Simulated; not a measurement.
## From PBEsol to G0W0: As (buckled honeycomb monolayer)

Wanted: the gap of As (buckled honeycomb monolayer) with a many-body correction, and the time that it takes.

Calculated with an electronic-structure code; PBEsol, then G0W0 on it, plane waves, PAW.

### Step 1. The structure

The cell holds 2 atoms: 2 As. Cell: a = 3.448 Å, b = 3.448 Å, c = 29.800 Å, α = 90.0°, β = 90.0°, γ = 120.0°. Vacuum lies along c.

The start is a generated structure, not a measured one. The Coulomb interaction is cut off across the vacuum.

The logs state that the PAW files were generated under PBE.

### Step 2. Relaxing the structure

The structure is relaxed first.

This step: DFT, PBEsol, plane waves, PAW; PAW set soft_1.

input.yaml

```yaml
crystal:
  lattice:
    - [3.4478941, 0.0, 0.0]
    - [-1.72394705, 2.9859638802, 0.0]
    - [0.0, 0.0, 29.8]
  atoms:
    - { symbol: As, position: [0.3333333333, 0.6666666667, 0.4780566795] }
    - { symbol: As, position: [0.6666666667, 0.3333333333, 0.5219433205] }
  periodic: [true, true, false]
kpoints:
  mp_grid: { grid: [9, 9, 1] }
hamiltonian:
  xc: pbesol
  pseudopotentials: { kind: paw, paw: { folder: soft_1 }, xc_functional: pbe }
scf:
  occupations: { method: fermi_dirac, width: 0.02 }
relax:
  f_tol: 0.01
  max_steps: 100
  cell: {}
```

Launch:

```console
> dft run input.yaml --threads 4 --pin off --max-ram 17510MiB --backend cpu --events-out ev --progress --plain --runs-dir out
```

Numbers of over 12 decimals in the logs are rounded to 6 here.

Output:

```text
Engine: dft, aarch64-unknown-linux-gnu
Pseudopotentials: kind: paw
Pseudopotential: As, paw, valence charge 15, recommended cutoff 420 eV (normal), soft_1/As.paw
Functional definition: PBEsol
  exchange = pbesol_x
  correlation = pbesol_c
Crystal: 2 atoms, lattice volume = 306.800 Å³
Basis set: ecut = 420 eV, 5943 PW (Γ), exchange–correlation on 48×48×400 points (8 copies of the dense FFT grid, shifted against one another)
Bands: 19, of which v1, the nominal top of the filled ones, is band 15 counted from 1 (14 counted from 0)
Symmetry: 12 space group operations
Space group: P-3m1 (ITA 164), of the structure as read, at distance tolerance 6.7e-5 Å
k-points: 12 of 81
Non-local potential: As, projectors of the file, l = 0: 2, l = 1: 2, l = 2: 3, l = 3: 1
PAW form: soft (Blöchl's): semilocal exchange-correlation on the pseudo side does not see the compensation charge
PAW frozen core: As, regenerated for the run's functional, and the local potential with it (the file was generated under x = pbe(κ = 0.804, μ = 0.219515), c = pbe(β = 0.066725))
PAW one-centre angular grid: As, 590 points (default); XC on 64 Gauss nodes
Initial density: superposition of atomic densities (neutral atoms: chi_scale 0, normalization atom)
Initial wavefunctions: pseudopotential atomic-orbital guess
Functional: x = pbesol(κ = 0.804, μ = 0.123457), c = pbesol(β = 0.046)
iter 1 solved again at ethr=1.11e-3 eV; its pass at ethr=3.10e-3 eV (dr2=3.33e-1 eV) is discarded
SCF iter   1: F=—  HF=-9625.809624 eV  |F-HF|=—  |Δ(HF+E_count)|=         —  Δρ=1.17e-2  dr2=3.33e-1  ethr=1.11e-3  ⟨swp⟩=2.0  Hψ=2014  notcnv=0
preconditioner: auto → none  [insulator: Δε(μ)=1.826 eV  Ē_g=10.283 eV  σ=0.020 eV  W_gap=1.00  n_scr=16 (ndim 8)  ℏωp=6.7 eV  f_vac=0.808  D(μ)=0.00/eV (n_scr^D=0)  ε∞_Penn≈1.4]
SCF iter   2: F=—  HF=-9625.741844 eV  |F-HF|=—  |Δ(HF+E_count)|=   6.78e-2  Δρ=5.26e-3  dr2=5.17e-2  ethr=1.11e-3  ⟨swp⟩=3.1  Hψ=365  notcnv=0
SCF iter   3: F=—  HF=-9625.735105 eV  |F-HF|=—  |Δ(HF+E_count)|=   6.74e-3  Δρ=9.72e-4  dr2=2.93e-3  ethr=1.72e-4  ⟨swp⟩=4.3  Hψ=538  notcnv=0
SCF iter   4: F=—  HF=-9625.734182 eV  |F-HF|=—  |Δ(HF+E_count)|=   9.23e-4  Δρ=3.17e-4  dr2=7.82e-5  ethr=9.77e-6  ⟨swp⟩=3.9  Hψ=555  notcnv=0
SCF iter   5: F=—  HF=-9625.734193 eV  |F-HF|=—  |Δ(HF+E_count)|=   1.02e-5  Δρ=4.11e-5  dr2=1.64e-6  ethr=2.61e-7  ⟨swp⟩=3.3  Hψ=371  notcnv=0
SCF iter   6: F=-9625.734193 eV  HF=-9625.734193 eV  |F-HF|=6.88e-9  |Δ(HF+E_count)|=   1.13e-7  Δρ=1.51e-6  dr2=4.93e-9  ethr=3.33e-10  ⟨swp⟩=7.7  Hψ=1132  notcnv=0
SCF 1 converged in 6 iterations: F = -9625.734193 eV  dr2 = 4.93e-9
  greatest PAW one-centre occupation: 0.999 electrons in one spin orbital (limit 2), on the As atom at site 1 (counted from 0), in its partial waves of l = 2
relax step   1: F+E_penalty+E_count = -9625.73419270 eV  Δ(F+E_penalty+E_count) = +0.000e0 eV  max|allowed force component| = 1.647e0 eV/Å  Δτ_max = 0.0000 Å  P = +3.539 N/m  Ω = 306.800 Å³  fix = [c, alpha, beta]  reactions: c +0.000 N/m  (6 SCF iters, dr2 threshold 1.00e-7 eV, accepted)
[...]
relax step   2: F+E_penalty+E_count = -9625.82989006 eV  Δ(F+E_penalty+E_count) = -9.570e-2 eV  max|allowed force component| = 4.774e-1 eV/Å  Δτ_max = 0.0683 Å  P = +1.151 N/m  Ω = 311.099 Å³  energy of the carried Pulay correction = -1.177e-4 eV  fix = [c, alpha, beta]  reactions: c +0.000 N/m  (6 SCF iters, dr2 threshold 2.00e-7 eV, accepted)
[...]
relax step   3: F+E_penalty+E_count = -9625.85623033 eV  Δ(F+E_penalty+E_count) = -2.634e-2 eV  max|allowed force component| = 2.861e-2 eV/Å  Δτ_max = 0.0236 Å  P = +0.393 N/m  Ω = 320.329 Å³  energy of the carried Pulay correction = -3.649e-4 eV  fix = [c, alpha, beta]  reactions: c +0.000 N/m  (5 SCF iters, dr2 threshold 2.00e-7 eV, accepted)
[...]
relax step   4: F+E_penalty+E_count = -9625.85780804 eV  Δ(F+E_penalty+E_count) = -1.578e-3 eV  max|allowed force component| = 1.458e-2 eV/Å  Δτ_max = 0.0042 Å  P = +0.064 N/m  Ω = 323.704 Å³  energy of the carried Pulay correction = -4.535e-4 eV  fix = [c, alpha, beta]  reactions: c +0.000 N/m  (5 SCF iters, dr2 threshold 2.00e-7 eV, accepted)
[...]
relax step   5: F+E_penalty+E_count = -9625.85783211 eV  Δ(F+E_penalty+E_count) = -2.408e-5 eV  max|allowed force component| = 1.366e-4 eV/Å  Δτ_max = 0.0002 Å  P = +0.002 N/m  Ω = 324.202 Å³  energy of the carried Pulay correction = -4.665e-4 eV  fix = [c, alpha, beta]  reactions: c +0.000 N/m  (4 SCF iters, dr2 threshold 1.33e-8 eV, accepted)
[...]
relax step   6: F+E_penalty+E_count = -9625.85838793 eV  Δ(F+E_penalty+E_count) = -5.558e-4 eV  max|allowed force component| = 2.319e-4 eV/Å  Δτ_max = 0.0000 Å  P = +0.009 N/m  Ω = 324.202 Å³  fix = [c, alpha, beta]  reactions: c +0.000 N/m  stress off target by 8.52e-3 N/m on what of the cell is left free  SCF on the basis re-selected at this cell (its energy is not comparable with the rows above)  (5 SCF iters)
basis re-selected at this cell: Δ(F+E_penalty+E_count) = -5.558e-4 eV, ΔP = +0.006 N/m vs the last step (what re-selecting the basis moved, of the pressure what is left beyond the Pulay correction that the steps carried, after the strain that the cell walked since its last selection, with what the two solves' SCF thresholds leave and, on support functions, any second-order correction that the steps lacked; it is no m [...]
SCF converged after 5 iterations
Free energy (F): -9625.858388 eV
Harris-Foulkes:  -9625.858388 eV  (|F-HF|=1.23e-8)
Internal energy: -9625.858388 eV  (E = F + TS)
E sigma→0 (E₀):  -9625.858388 eV
Fermi energy:    -4.570317 eV
--- Per-component energies (eV) ---
  E_band       = -916.904930
  E_kinetic    = 193.158048
  E_local      = -52533.882659  (includes V_loc(G=0)·N_el)
  E_nonlocal   = -783.329403
  E_hartree    = 26289.757877
  E_xc         = -138.824733
  E_vxc        = -145.805153  (∫ρ·V_xc dr)
  E_paw        = -3942.221849  (= ΣΔE_a)
  E_vpaw       = -226.561910  (= ΣTr[D̂ρ^β])
  E_aug_tail   = -0.000014  (compensation charges beyond the density's cutoff)
  E_ewald      = 21287.551483
  E_core_change = 1.932860  (= ΣΔE_core)
  E_smearing   = -0.000000  (= −TS)
  E_closure    = 0.000000  (closes the sum)
  Σ components = -9625.858388   (vs F -9625.858388, Δ=0.00e0)
--- Forces (eV/Å), atoms counted from 1 ---
  atom   1  As     0.00000000    -0.00000000     0.00023187
  atom   2  As     0.00000000     0.00000000    -0.00023187
  max |Σ_I F_I| component: 0.00e0 eV/Å
--- 2D stress c σ (N/m, compression-positive) ---
        0.008517       0.000000       0.000000
       -0.000000       0.008517      -0.000000
        0.000000      -0.000000       0.000000
  P = ½ c Tr σ = 0.0085 N/m
--- Relaxed structure (5 steps of the walk, 5 accepted, 1 SCFs on fresh bases) ---
  F+E_penalty+E_count = -9625.85838793 eV   max|allowed force component| = 2.319e-4 eV/Å   (the final SCF, on the basis selected at the relaxed cell)
  cell:  # Å, volume = 324.2022 Å³
    - [3.544333, 0, 0]
    - [-1.772166, 3.069482, 0]
    - [0, 0, 29.8]
  atoms:
    - { symbol: As, position: [0.333333, 0.666667, 0.476692] }
    - { symbol: As, position: [0.666667, 0.333333, 0.523308] }
```

It took 5.6 s on 4 threads of Arm Neoverse V1, shared host; peak memory 0.55 GiB; 20 s of CPU time.

Relaxation path:

```
step  energy less that of the first step (eV)  largest force component (eV/Å)  volume (Å³)
   1                                   0.0000                          1.6471       306.80
   2                                  -0.0957                          0.4774       311.10
   3                                  -0.1220                          0.0286       320.33
   4                                  -0.1236                          0.0146       323.70
   5                                  -0.1236                          0.0001       324.20
  6*                                  -0.1242                          0.0002       324.20
```

Relaxation steps marked * repeat the geometry before them on a plane-wave basis chosen anew for their cell, so energy and pressure can jump there.

Forces are held to the 12 operations that the run works with; a distortion that breaks them can't arise in this run.

```csv
cell as run,before,after,change
a (Å),3.448,3.544,+2.8 %
b (Å),3.448,3.544,+2.8 %
```

The atoms that moved most (Å, along periodic axes as changes of fractional coordinates times the final cell, across vacuum about the mean position):

| atom | dx | dy | dz | length |
| --- | --- | --- | --- | --- |
| As1 | 0.000 | 0.000 | -0.041 | 0.041 |
| As2 | 0.000 | 0.000 | 0.041 | 0.041 |

Final coordinates:

```xyz
2
Lattice="3.5443 0.0000 0.0000 -1.7722 3.0695 0.0000 0.0000 0.0000 29.8000" Properties=species:S:1:pos:R:3
As    0.0000    2.0463   14.2054
As    1.7722    1.0232   15.5946
```

### Step 3. Bands along the symmetry lines

Levels along a band path and on the mesh show where this functional puts the band edges.

The cell differs from the one that the last finished run ended in (c 29.800 → 26.000 Å).

input.yaml

```yaml
crystal:
  lattice:
    - [3.5443329079, 0.0, 0.0]
    - [-1.7721664539, 3.0694823377, 0.0]
    - [0.0, 0.0, 26.0]
  atoms:
    - { symbol: As, position: [0.3333333333, 0.6666666667, 0.4732851741] }
    - { symbol: As, position: [0.6666666667, 0.3333333333, 0.5267148259] }
  periodic: [true, true, false]
kpoints:
  mp_grid: { grid: [6, 6, 1] }
  band_path:
    path:
      - [0, 0, 0]
      - [0.5, 0, 0]
      - [0.3333333333333, 0.3333333333333, 0]
      - [0, 0, 0]
    npoints: 10
hamiltonian:
  xc: pbesol
  pseudopotentials: { kind: paw, paw: { folder: soft_1 }, xc_functional: pbe }
scf:
  occupations: { method: fermi_dirac, width: 0.02 }
  n_extra_bands: 4
output:
  eigenvalues: true
  forces: true
  stress: true
  write_density: true
  write_potential: true
  elf: true
  volumetric_format: npy
```

Output:

```text
[...]
Crystal: 2 atoms, lattice volume = 282.861 Å³
Basis set: ecut = 420 eV, 5469 PW (Γ), exchange–correlation on 48×48×360 points (8 copies of the dense FFT grid, shifted against one another)
Bands: 19, of which v1, the nominal top of the filled ones, is band 15 counted from 1 (14 counted from 0)
Symmetry: 12 space group operations
[...]
k-points: 7 of 36
[...]
SCF iter   7: F=-9625.833388 eV  HF=-9625.833388 eV  |F-HF|=4.38e-10  |Δ(HF+E_count)|=   7.09e-8  Δρ=1.11e-6  dr2=1.35e-9  ethr=1.07e-10  ⟨swp⟩=10.7  Hψ=965  notcnv=0
SCF 1 converged in 7 iterations: F = -9625.833388 eV  dr2 = 1.35e-9
[...]
NSCF: frozen V_eff on 31 k-points
WARN: The input density's exchange-correlation potential varies sharply where the density is thin. Do not read a vacuum level from v_tot or v_xc, or from such a field of the output density. On a cell that repeats whose density bears no net charge and no dipole along the vacuum's axis use v_es (v_loc + v_h of the components); under efield.dipole_correction with no amplitude use v_es + v_field, which holds any external [...]
SCF converged after 7 iterations
Free energy (F): -9625.833388 eV
[...]
Internal energy: -9625.833388 eV  (E = F + TS)
E sigma→0 (E₀):  -9625.833388 eV
Fermi energy:    -4.554847 eV
[...]
--- Forces (eV/Å), atoms counted from 1 ---
  atom   1  As    -0.00000000     0.00000000     0.03463434
  atom   2  As     0.00000000    -0.00000000    -0.03463434
  max |Σ_I F_I| component: 6.94e-18 eV/Å
--- 2D stress c σ (N/m, compression-positive) ---
        0.141978      -0.000000       0.000000
       -0.000000       0.141978       0.000000
        0.000000       0.000000       0.000000
  P = ½ c Tr σ = 0.1420 N/m
--- Band table (eV; the first three rows and the last of 7) ---
  k-point 0: bands = [... 11 lower, -12.6500, -6.0558, -5.2837, -5.2837, -3.2012, -1.7438, -1.7438, -0.4684]
  k-point 1: bands = [... 11 lower, -12.5987, -7.6505, -5.9982, -5.8833, -3.0512, -1.0817, -1.0814, 0.0230]
  k-point 2: bands = [... 11 lower, -13.2922, -9.1975, -6.9287, -6.1755, -3.8040, -1.5290, -0.6992, 1.0797]
  k-point 6: bands = [... 11 lower, -15.4071, -9.9707, -7.4493, -7.4493, -3.5033, -0.7322, -0.7322, 2.7654]
```

Elapsed: 2.1 s, on 4 threads; peak memory 0.49 GiB.

Numbers from this step:

| Quantity | Value |
| --- | --- |
| filled bands | 15 |
| gap | 1.476 eV |
| valence top at | Γ |
| conduction bottom at | k = (0.300, 0.000, 0.000) |
| least direct gap | 2.082 eV |
| cell height | 26.00 Å |
| thickness between outer atoms | 1.389 Å |
| ionisation potential (top face) | 5.284 eV |
| electron affinity (top face) | 3.808 eV |

Over mesh and path the gap is 1.476 eV, from k = Γ to k = (0.300, 0.000, 0.000). The least direct gap found is 2.082 eV, at k = Γ. On the 6×6×1 mesh alone the same run gives 1.480 eV, so that mesh misses an edge of PBEsol: 1.480 − 1.476 = +0.004 eV. The program's warnings for this run: xc potential rough in thin density.

Electronic bands along the path, in eV, zero at the top of the highest nominally filled band:

```
  point  band 12  band 13  band 14  band 15  band 16  band 17  band 18  band 19
      Γ    -7.37    -0.77     0.00     0.00     2.08     3.54     3.54     4.82
halfway    -7.46    -3.47    -1.23    -0.57     1.63     4.33     4.50     5.66
      M    -9.30    -3.64    -2.00    -1.77     1.87     2.99     4.55     6.14
halfway    -9.42    -4.02    -2.66    -1.75     2.50     3.67     4.12     6.70
      K   -10.12    -4.69    -2.17    -2.17     1.78     4.55     4.55     8.05
halfway    -7.61    -3.48    -2.43    -0.54     2.72     3.49     4.81     6.08
      Γ    -7.37    -0.77     0.00     0.00     2.08     3.54     3.54     4.82
```

The electronic bands as a text plot (rows in eV, shown from -8.0 to 4.8 only):

```
    4.5 |+      ++++++++++++++++     ++++++++       +++++++     +
    4.0 |   ++++    ++          ++++++     ++              ++
    3.5 |+++++        ++++         +         ++     +++++++  ++++
    2.9 |   ++            +++++++++            ++++++++++++++
    2.4 | ++  ++               +   ++        ++              +++
    1.9 |+      ++++    +++++++      ++++++++                   +
    1.3 |           ++++
    0.8 |
    0.3 |
   -0.3 |*****                                        ***  ******
   -0.8 |***************                       *******   ********
   -1.3 |   **    ****  **                   **            **
   -1.9 |     **      *******************  **         ***
   -2.4 |                      **** *********       **   **
   -2.9 |       **                 *         **   **  ***
   -3.5 |         **      ******               *******
   -4.0 |           ******      *****        *****
   -4.5 |                            ********
   -5.1 |
   -5.6 |
   -6.1 |
   -6.7 |
   -7.2 |***********                                  ***********
   -7.7 |           **                              **
         Γ                   M           K                      Γ
```

Electrostatic potential energy in the ca plane at fractional y = 0.333, with atoms of As within 0.2 Å of it. With pseudopotentials it is smooth inside the atoms' cores, unlike the true potential.

Values in eV, 5 rows by 16 columns, each cell a mean:
```
  0   0   0   0   0   0   0   0  -1  -3 -12 -14  -3   0   0   0
  0   0   0   0   0   0   0   0  -1  -3 -11  -6  -6   0   0   0
  0   0   0   0   0   0   0   0  -1  -3 -12 -14  -3   0   0   0
  0   0   0   0   0   0   0   0  -1  -8  -7  -4  -1   0   0   0
  0   0   0   0   0   0   0   0  -1  -8  -7  -4  -1   0   0   0
```
Columns run along c (16.0 Å, from fractional 0.10 to 0.72 of the cell; values clipped at the 3rd and 97th percentile), rows up along a (3.5 Å). Atoms in or near the plane, at fractional coordinates: As at (0.53, 0.67).

Valence density in the ca plane at fractional y = 0.333, with atoms of As within 0.2 Å of it. It is the smooth field of the valence electrons, not physical close to the nuclei.

Ten steps, logarithmic in the rise over the least value, from '0' (0 e/Å³) to '9' (32 e/Å³), each cell a mean:
```
00000000000000000000000000011222100000000000
00000000000000000000000000012465310000000000
00000000000000000000000000012799410000000000
00000000000000000000000000012688410000000000
00000000000000000000000000011233210000000000
00000000000000000000000000111111100000000000
00000000000000000000000001111100000000000000
00000000000000000000000001111100000000000000
00000000000000000000000001111111000000000000
```
Columns run along c (16.0 Å, from fractional 0.10 to 0.72 of the cell), rows up along a (3.5 Å). Atoms in or near the plane, at fractional coordinates: As at (0.53, 0.67).

(Part 1 of 2 ends here.)

[Paths, hosts, dates, memory and timing lines, banners, echoed tables and standing remarks are left out of the program output.]

[Logs are printed without paths, hosts, clocks, repeated set-up lines and the standing remarks that a program may print on its own settings, such as how far it seeks lower states.]

[Runs of the session that timed out or met a known fault of the program may be left out.]

[Cells called generated may have been cut or substituted from an entry of the Crystallography Open Database or the Materials Project.]

[Hosts, paths, dates, database ids (printed as entryN), source tags and the programs' standing remarks are cut or masked in the printed files.]
